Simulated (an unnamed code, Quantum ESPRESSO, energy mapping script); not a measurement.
# CrTe in the zinc-blende structure: exchange couplings from total energies, part 2 of 2

Aim: the exchange couplings of CrTe in the zinc-blende structure from the energies of a few collinear orders, and the ordering temperature that they give.

PBE with U = 3.85 eV on Cr d, ortho-atomic projectors; plane waves, U on orthogonalised atomic orbitals unless named otherwise, collinear spin, no spin–orbit coupling.

So far. Step 3 (Parallel start in cell A (4 atoms)): The run ends ferromagnetic.

### 4. Compensated +− start in cell A (4 atoms)

Level of this step: PBE with U = 3.85 eV on Cr d, ortho-atomic projectors, GBRV potentials (Quantum ESPRESSO).

This order reverses 6 of the 12 neighbours at 4.43 Å and 6 of the 6 neighbours at 6.27 Å, counted for an average magnetic atom.

File pw.in:

```
&control
  calculation = 'scf'
  prefix = 'pw'
  outdir = './tmp/'
  pseudo_dir = './pseudo/'
  verbosity = 'low'
/
&system
  ibrav = 0
  nat = 4
  ntyp = 3
  ecutwfc = 45
  ecutrho = 360
  nbnd = 31
  occupations = 'smearing'
  smearing = 'fd'
  degauss = 0.00367493
  nspin = 2
  starting_magnetization(1) = 0.2143
  starting_magnetization(2) = -0.2143
/
&electrons
  conv_thr = 1.0e-08
  electron_maxstep = 120
  mixing_beta = 0.3
  mixing_mode = 'plain'
/
ATOMIC_SPECIES
  Cr1 51.9961 Cr.upf
  Cr2 51.9961 Cr.upf
  Te 127.6000 Te.upf
CELL_PARAMETERS angstrom
  0.00000000 -3.13401183 -3.13401183
  -3.13401183 0.00000000 -3.13401183
  3.13401183 3.13401183 -6.26802366
ATOMIC_POSITIONS crystal
  Cr1 0.50000000 0.50000000 0.50000000
  Cr2 0.00000000 0.00000000 0.00000000
  Te 0.12500000 0.12500000 0.62500000
  Te 0.62500000 0.62500000 0.12500000
K_POINTS automatic
  8 8 8 0 0 0
HUBBARD {ortho-atomic}
U Cr1-3d 3.85
U Cr2-3d 3.85
```

Started as:

```console
> OMP_NUM_THREADS=1 mpirun -n 8 pw.x -nk 8 -in pw.in > pw.out
```

Output:

```text
[banner, memory and clock lines left out]
Program PWSCF v.7.5 starts
[...]
unit-cell volume          =     830.9186 (a.u.)^3
     number of atoms/cell      =            4
[...]
number of electrons       =        40.00
     number of Kohn-Sham states=           31
     kinetic-energy cutoff     =      45.0000  Ry
     charge density cutoff     =     360.0000  Ry
     scf convergence threshold =      1.0E-08
[...]
Exchange-correlation= SLA  PW   PBE  PBE
[...]
Hubbard projectors: ortho-atomic
     Hubbard parameters of DFT+U (Dudarev formulation) in eV:
[...]
atomic species   magnetization
[...]
6 Sym. Ops. (no inversion) found
[...]
number of k points=    65  Fermi-Dirac smearing, width (Ry)=  0.0037
[...]
Number of occupied Hubbard levels =    6.8000
     Atomic wfc used for Hubbard projectors are orthogonalized
[...]
iteration #  1     ecut=    45.00 Ry     beta= 0.30
[...]
Number of occupied Hubbard levels =    7.4466
[...]
total energy              =    -403.04806140 Ry
     estimated scf accuracy    <       2.06842249 Ry
     total magnetization       =     0.00 Bohr mag/cell
     absolute magnetization    =     7.36 Bohr mag/cell
     iteration #  2     ecut=    45.00 Ry     beta= 0.30
[...]
total energy              =    -403.62099545 Ry
     estimated scf accuracy    <       0.48892644 Ry
     total magnetization       =    -0.00 Bohr mag/cell
     absolute magnetization    =     9.18 Bohr mag/cell
     iteration #  3     ecut=    45.00 Ry     beta= 0.30
[...]
total energy              =    -403.68966494 Ry
     estimated scf accuracy    <       0.07927285 Ry
     total magnetization       =     0.00 Bohr mag/cell
     absolute magnetization    =     8.90 Bohr mag/cell
[...]
total energy              =    -403.71159571 Ry
[...]
iteration # 13     ecut=    45.00 Ry     beta= 0.30
[...]
total energy              =    -403.71159600 Ry
     estimated scf accuracy    <       0.00000007 Ry
     total magnetization       =     0.00 Bohr mag/cell
     absolute magnetization    =     9.32 Bohr mag/cell
     iteration # 14     ecut=    45.00 Ry     beta= 0.30
[...]
Magnetic moment per site  (integrated on atomic sphere of radius R)
     atom   1 (R=0.253)  charge= 12.4469  magn=  3.8912
     atom   2 (R=0.253)  charge= 12.4469  magn= -3.8912
     atom   3 (R=0.253)  charge=  3.2379  magn= -0.1780
     atom   4 (R=0.253)  charge=  3.2379  magn=  0.1780
     End of self-consistent calculation
     =================== HUBBARD OCCUPATIONS ===================
     ------------------------ ATOM    1 ------------------------
     Tr[ns(  1)] (up, down, total) =   4.44581  0.15265  4.59845
     Atomic magnetic moment for atom   1 =   4.29316
     SPIN  1
     eigenvalues:
       0.814  0.814  0.900  0.959  0.959
     eigenvectors (columns):
       0.003 -0.001 -0.000  0.412  0.911
      -0.188  0.795  0.577  0.003  0.000
[...]
occupation matrix ns (before diag.):
[...]
SPIN  2
     eigenvalues:
[...]
eigenvectors (columns):
[...]
occupation matrix ns (before diag.):
[...]
------------------------ ATOM    2 ------------------------
     Tr[ns(  2)] (up, down, total) =   0.15265  4.44584  4.59850
     Atomic magnetic moment for atom   2 =  -4.29319
     SPIN  1
     eigenvalues:
[...]
eigenvectors (columns):
[...]
occupation matrix ns (before diag.):
[...]
SPIN  2
     eigenvalues:
[...]
eigenvectors (columns):
[...]
occupation matrix ns (before diag.):
[...]
-0.000  0.000 -0.000  0.959 -0.000
      -0.000  0.029  0.029 -0.000  0.843
     Number of occupied Hubbard levels =    9.1970
     Number of k-points >= 100: set verbosity='high' to print the bands.
     the Fermi energy is     5.5060 ev
!    total energy              =    -403.71159603 Ry
     estimated scf accuracy    <          9.3E-09 Ry
     smearing contrib. (-TS)   =      -0.00192892 Ry
     internal energy E=F+TS    =    -403.70966711 Ry
     The total energy is F=E-TS. E is the sum of the following terms:
     one-electron contribution =    -273.38769921 Ry
     hartree contribution      =     146.17479779 Ry
     xc contribution           =     -74.31999963 Ry
     ewald contribution        =    -202.35181373 Ry
     Hubbard energy            =       0.17504767 Ry
     total magnetization       =    -0.00 Bohr mag/cell
     absolute magnetization    =     9.32 Bohr mag/cell
     convergence has been achieved in  14 iterations
```

Spin moment in the sphere by atom:

```
atom  spin moment in the sphere (μB)
 Cr1                            3.89
 Cr2                           -3.89
 Te3                           -0.18
 Te4                            0.18
```

The run ends antiferromagnetic, 217.53 meV a magnetic atom above the parallel order of its cell (energies taken at zero occupation width, not the printed F).

### 5. Run 3 (parallel; cell B, 4 atoms)

A new cell needs its own zero of energy.

This run holds the same structure in another cell (c 7.677 → 6.268 Å, α 73.2 → 90.0°, β 73.2 → 90.0°, γ 60.0 → 90.0°).

File pw.in:

```
&control
  calculation = 'scf'
  prefix = 'pw'
  outdir = './tmp/'
  pseudo_dir = './pseudo/'
  verbosity = 'low'
/
&system
  ibrav = 0
  nat = 4
  ntyp = 2
  ecutwfc = 45
  ecutrho = 360
  nbnd = 35
  occupations = 'smearing'
  smearing = 'fd'
  degauss = 0.00367493
  nspin = 2
  starting_magnetization(1) = 0.2143
/
&electrons
  conv_thr = 1.0e-08
  electron_maxstep = 120
  mixing_beta = 0.3
  mixing_mode = 'plain'
/
ATOMIC_SPECIES
  Cr 51.9961 Cr.upf
  Te 127.6000 Te.upf
CELL_PARAMETERS angstrom
  0.00000000 -3.13401183 -3.13401183
  0.00000000 3.13401183 -3.13401183
  6.26802366 0.00000000 0.00000000
ATOMIC_POSITIONS crystal
  Cr 0.50000000 0.50000000 0.50000000
  Cr 0.00000000 0.00000000 0.00000000
  Te 0.00000000 0.50000000 0.75000000
  Te 0.50000000 0.00000000 0.25000000
K_POINTS automatic
  7 7 5 0 0 0
HUBBARD {ortho-atomic}
U Cr-3d 3.85
```

Output:

```text
[banner, memory and clock lines left out]
Program PWSCF v.7.5 starts
[...]
unit-cell volume          =     830.9186 (a.u.)^3
     number of atoms/cell      =            4
[...]
number of electrons       =        40.00
     number of Kohn-Sham states=           35
     kinetic-energy cutoff     =      45.0000  Ry
     charge density cutoff     =     360.0000  Ry
[...]
The total energy is F=E-TS. E is the sum of the following terms:
     one-electron contribution =    -273.50941852 Ry
     hartree contribution      =     146.28267019 Ry
     xc contribution           =     -74.33667049 Ry
     ewald contribution        =    -202.35181373 Ry
     Hubbard energy            =       0.17327606 Ry
     total magnetization       =     8.00 Bohr mag/cell
     absolute magnetization    =     9.62 Bohr mag/cell
     convergence has been achieved in  13 iterations
[key lines of the parts left out:]
!    total energy              =    -403.74344536 Ry
the Fermi energy is     5.6508 ev
```

The run ends ferromagnetic. For each magnetic atom its energy differs from the parallel run of the first cell by -0.63 meV, an error that one common reference would have brought in.

### 6. Order 4: compensated +−, cell B of 4 atoms

This order reverses 8 of the 12 neighbours at 4.43 Å and 0 of the 6 neighbours at 6.27 Å, counted for an average magnetic atom.

Edit pw.in of step 5 so:

```diff
@@ -10,6 +10,6 @@
   nat = 4
-  ntyp = 2
+  ntyp = 3
   ecutwfc = 45
   ecutrho = 360
-  nbnd = 35
+  nbnd = 31
   occupations = 'smearing'
@@ -19,2 +19,3 @@
   starting_magnetization(1) = 0.2143
+  starting_magnetization(2) = -0.2143
 /
@@ -27,3 +28,4 @@
 ATOMIC_SPECIES
-  Cr 51.9961 Cr.upf
+  Cr1 51.9961 Cr.upf
+  Cr2 51.9961 Cr.upf
   Te 127.6000 Te.upf
@@ -34,4 +36,4 @@
 ATOMIC_POSITIONS crystal
-  Cr 0.50000000 0.50000000 0.50000000
-  Cr 0.00000000 0.00000000 0.00000000
+  Cr1 0.50000000 0.50000000 0.50000000
+  Cr2 0.00000000 0.00000000 0.00000000
   Te 0.00000000 0.50000000 0.75000000
@@ -41,2 +43,3 @@
 HUBBARD {ortho-atomic}
-U Cr-3d 3.85
+U Cr1-3d 3.85
+U Cr2-3d 3.85
```

Output:

```text
[banner, memory and clock lines left out]
Program PWSCF v.7.5 starts
[...]
unit-cell volume          =     830.9186 (a.u.)^3
     number of atoms/cell      =            4
[...]
number of electrons       =        40.00
     number of Kohn-Sham states=           31
     kinetic-energy cutoff     =      45.0000  Ry
     charge density cutoff     =     360.0000  Ry
[...]
The total energy is F=E-TS. E is the sum of the following terms:
     one-electron contribution =    -273.36389710 Ry
     hartree contribution      =     146.15831043 Ry
     xc contribution           =     -74.31564186 Ry
     ewald contribution        =    -202.35181373 Ry
     Hubbard energy            =       0.17484363 Ry
     total magnetization       =    -0.00 Bohr mag/cell
     absolute magnetization    =     9.11 Bohr mag/cell
     convergence has been achieved in  14 iterations
[key lines of the parts left out:]
!    total energy              =    -403.70021891 Ry
the Fermi energy is     5.4966 ev
```

The run ends antiferromagnetic, 295.87 meV a magnetic atom above the parallel order of its cell (energies taken at zero occupation width, not the printed F).

### 7. Parallel start in cell C (6 atoms)

The parallel order again, as the reference for this cell.

File pw.in:

```
&control
  calculation = 'scf'
  prefix = 'pw'
  outdir = './tmp/'
  pseudo_dir = './pseudo/'
  verbosity = 'low'
/
&system
  ibrav = 0
  nat = 6
  ntyp = 2
  ecutwfc = 45
  ecutrho = 360
  nbnd = 50
  occupations = 'smearing'
  smearing = 'fd'
  degauss = 0.00367493
  nspin = 2
  starting_magnetization(1) = 0.2143
/
&electrons
  conv_thr = 1.5e-08
  electron_maxstep = 120
  mixing_beta = 0.3
  mixing_mode = 'plain'
/
ATOMIC_SPECIES
  Cr 51.9961 Cr.upf
  Te 127.6000 Te.upf
CELL_PARAMETERS angstrom
  0.00000000 3.13401183 3.13401183
  -3.13401183 0.00000000 -3.13401183
  -6.26802366 -6.26802366 6.26802366
ATOMIC_POSITIONS crystal
  Cr 0.00000000 0.00000000 0.00000000
  Cr 0.33333333 0.66666667 0.66666667
  Cr 0.66666667 0.33333333 0.33333333
  Te 0.33333333 0.66666667 0.91666667
  Te 0.66666667 0.33333333 0.58333333
  Te 0.00000000 0.00000000 0.25000000
K_POINTS automatic
  8 8 3 0 0 0
HUBBARD {ortho-atomic}
U Cr-3d 3.85
```

Output:

```text
[banner, memory and clock lines left out]
Program PWSCF v.7.5 starts
[...]
unit-cell volume          =    1246.3779 (a.u.)^3
     number of atoms/cell      =            6
[...]
number of electrons       =        60.00
     number of Kohn-Sham states=           50
     kinetic-energy cutoff     =      45.0000  Ry
     charge density cutoff     =     360.0000  Ry
[...]
The total energy is F=E-TS. E is the sum of the following terms:
     one-electron contribution =    -410.26996701 Ry
     hartree contribution      =     219.43156203 Ry
     xc contribution           =    -111.50591429 Ry
     ewald contribution        =    -303.52772060 Ry
     Hubbard energy            =       0.25987464 Ry
     total magnetization       =    12.00 Bohr mag/cell
     absolute magnetization    =    14.43 Bohr mag/cell
     convergence has been achieved in  14 iterations
[key lines of the parts left out:]
!    total energy              =    -605.61447564 Ry
the Fermi energy is     5.6521 ev
```

The run ends ferromagnetic. For each magnetic atom its energy differs from the parallel run of the first cell by 2.69 meV, an error that one common reference would have brought in.

### 8. Order 6: uncompensated ++−, cell C of 6 atoms

This order reverses 4 of the 12 neighbours at 4.43 Å and 4 of the 6 neighbours at 6.27 Å, counted for an average magnetic atom.

Edit pw.in of step 7 so:

```diff
@@ -10,6 +10,6 @@
   nat = 6
-  ntyp = 2
+  ntyp = 3
   ecutwfc = 45
   ecutrho = 360
-  nbnd = 50
+  nbnd = 47
   occupations = 'smearing'
@@ -19,2 +19,3 @@
   starting_magnetization(1) = 0.2143
+  starting_magnetization(2) = -0.2143
 /
@@ -27,3 +28,4 @@
 ATOMIC_SPECIES
-  Cr 51.9961 Cr.upf
+  Cr1 51.9961 Cr.upf
+  Cr2 51.9961 Cr.upf
   Te 127.6000 Te.upf
@@ -34,5 +36,5 @@
 ATOMIC_POSITIONS crystal
-  Cr 0.00000000 0.00000000 0.00000000
-  Cr 0.33333333 0.66666667 0.66666667
-  Cr 0.66666667 0.33333333 0.33333333
+  Cr1 0.00000000 0.00000000 0.00000000
+  Cr1 0.33333333 0.66666667 0.66666667
+  Cr2 0.66666667 0.33333333 0.33333333
   Te 0.33333333 0.66666667 0.91666667
@@ -43,2 +45,3 @@
 HUBBARD {ortho-atomic}
-U Cr-3d 3.85
+U Cr1-3d 3.85
+U Cr2-3d 3.85
```

Output:

```text
[banner, memory and clock lines left out]
Program PWSCF v.7.5 starts
[...]
unit-cell volume          =    1246.3779 (a.u.)^3
     number of atoms/cell      =            6
[...]
number of electrons       =        60.00
     number of Kohn-Sham states=           47
     kinetic-energy cutoff     =      45.0000  Ry
     charge density cutoff     =     360.0000  Ry
[...]
The total energy is F=E-TS. E is the sum of the following terms:
     one-electron contribution =    -410.15212634 Ry
     hartree contribution      =     219.32445937 Ry
     xc contribution           =    -111.48929047 Ry
     ewald contribution        =    -303.52772060 Ry
     Hubbard energy            =       0.26187055 Ry
     total magnetization       =     3.89 Bohr mag/cell
     absolute magnetization    =    14.17 Bohr mag/cell
     convergence has been achieved in  20 iterations
[key lines of the parts left out:]
!    total energy              =    -605.58521875 Ry
the Fermi energy is     5.5838 ev
```

The run ends ferrimagnetic, 132.91 meV a magnetic atom above the parallel order of its cell (energies taken at zero occupation width, not the printed F).

### 9. Mapping onto a Heisenberg model

Each energy difference is a sum of couplings weighted by the pairs that the order reverses. A few near shells are fitted to the differences by least squares. Energies are those extrapolated to zero occupation width, not the free energies F.

The orders that converged (zero: parallel moments in the same cell):

```
                      order  atoms  energy (meV a magnetic atom)  moments (μB)  moments kept as typed  opposed neighbours at 4.43, 6.27 Å
         parallel in cell A      4                          0.00          3.91                    yes                                0, 0
   compensated +− in cell A      4                        217.53          3.89                    yes                                6, 6
         parallel in cell B      4                          0.00          3.91                    yes                                0, 0
   compensated +− in cell B      4                        295.87          3.89                    yes                                8, 0
         parallel in cell C      6                          0.00          3.91                    yes                                0, 0
uncompensated ++− in cell C      6                        132.91  3.89 to 3.91                    yes                                4, 4
```

The Heisenberg fit (each pair counts twice, positive J is ferromagnetic):

```
 pair  distance (Å)  neighbours  J (meV)
Cr–Cr          4.43          12     18.5
Cr–Cr          6.27           6   -0.830
```

Adding the shell at 7.68 Å gives 22, -0.36 and -1.5 meV and a mean-field temperature of 1700 K, an exact solve that tests nothing.

In mean field these couplings order at 1678 K, at q = 0 (the pattern repeats with the chemical cell).

### 10. Ordering temperature by Monte Carlo

Mean field ignores fluctuations and overstates the ordering temperature, so the model is also sampled. The heat capacity peaks where order sets in.

Classical unit spins with these couplings on 10×10×10 copies of a cell that holds the lowest order (1000 spins), heat-bath sweeps, cooled from random directions, 904 sweeps to settle and 2712 measured at each temperature, averaged over 8 runs.

```
T (K)  order along the lowest pattern  net moment  heat capacity (k_B a spin)
  201                            0.95        0.95                        1.04
  344                            0.91        0.91                        1.05
  559                            0.84        0.84                        1.18
  702                            0.79        0.79                        1.23
  845                            0.73        0.73                        1.36
 1059                            0.61        0.61                        1.65
 1202                            0.49        0.49                        2.05
 1274                            0.40        0.40                        2.41
 1345                            0.28        0.28                        2.03
 1488                            0.12        0.12                        0.72
 1703                            0.08        0.08                        0.37
 1846                            0.07        0.07                        0.27
```

The smoothed heat capacity peaks at 1260 K.

### 11. What came out

```
lowest order tried                    : parallel
largest fitted value, Cr–Cr at 4.43 Å : 18.5 meV
ordering temperature, mean field      : 1678 K
heat-capacity peak, Monte Carlo       : 1260 K
```

Of the orders tried, CrTe in the zinc-blende structure prefers parallel moments under PBE+U (3.85 eV), QE, GBRV, and the heat capacity of the fitted model peaks near 1260 K (Monte Carlo, classical spins). The largest fitted coupling is the Cr–Cr pair at 4.43 Å, ferromagnetic at 18 meV, across a ligand at about 109°. The orders also reverse pairs at 7.68 and 8.86 Å, which are not fitted, so the fitted values hold their part too. With 3 differences for 2 couplings the fit misses by 8.4 meV at most, a small part of the spread. In the fitted orders moments change by up to 0.67 % against the parallel run of the same cell, so their size stays put. Every order is gapless on its mesh at this level. In a metal exchange reaches farther, and a short model of fixed moments is less apt. Monte Carlo puts the peak at 0.75 of the mean-field temperature, since mean field leaves out fluctuations. In tests on simple cubic and body-centred models such peaks lay 5 to 6 % under the bulk value. The parallel order holds 4 μB a magnetic atom, spin 2; the common factor (S+1)/S would raise the classical 1260 K to 1890 K, a correction that often overshoots. The cell was built from a prototype and relaxed; a distortion that needs a larger cell, or another structure that the compound may prefer, is not captured.

[Logs and program files are shortened in this print: banners, set-up blocks, solver, clock and traceback lines can be left out without a mark of their own.]

[Logs are printed without paths, hosts, clocks, repeated set-up lines and the standing remarks that a program may print on its own settings, such as how far it seeks lower states.]

[Hosts, paths, dates, database ids (printed as entryN), source tags and the programs' standing remarks are cut or masked in the printed files.]

[Where a cell is said to come from a database of computed structures, the database is the Materials Project.]
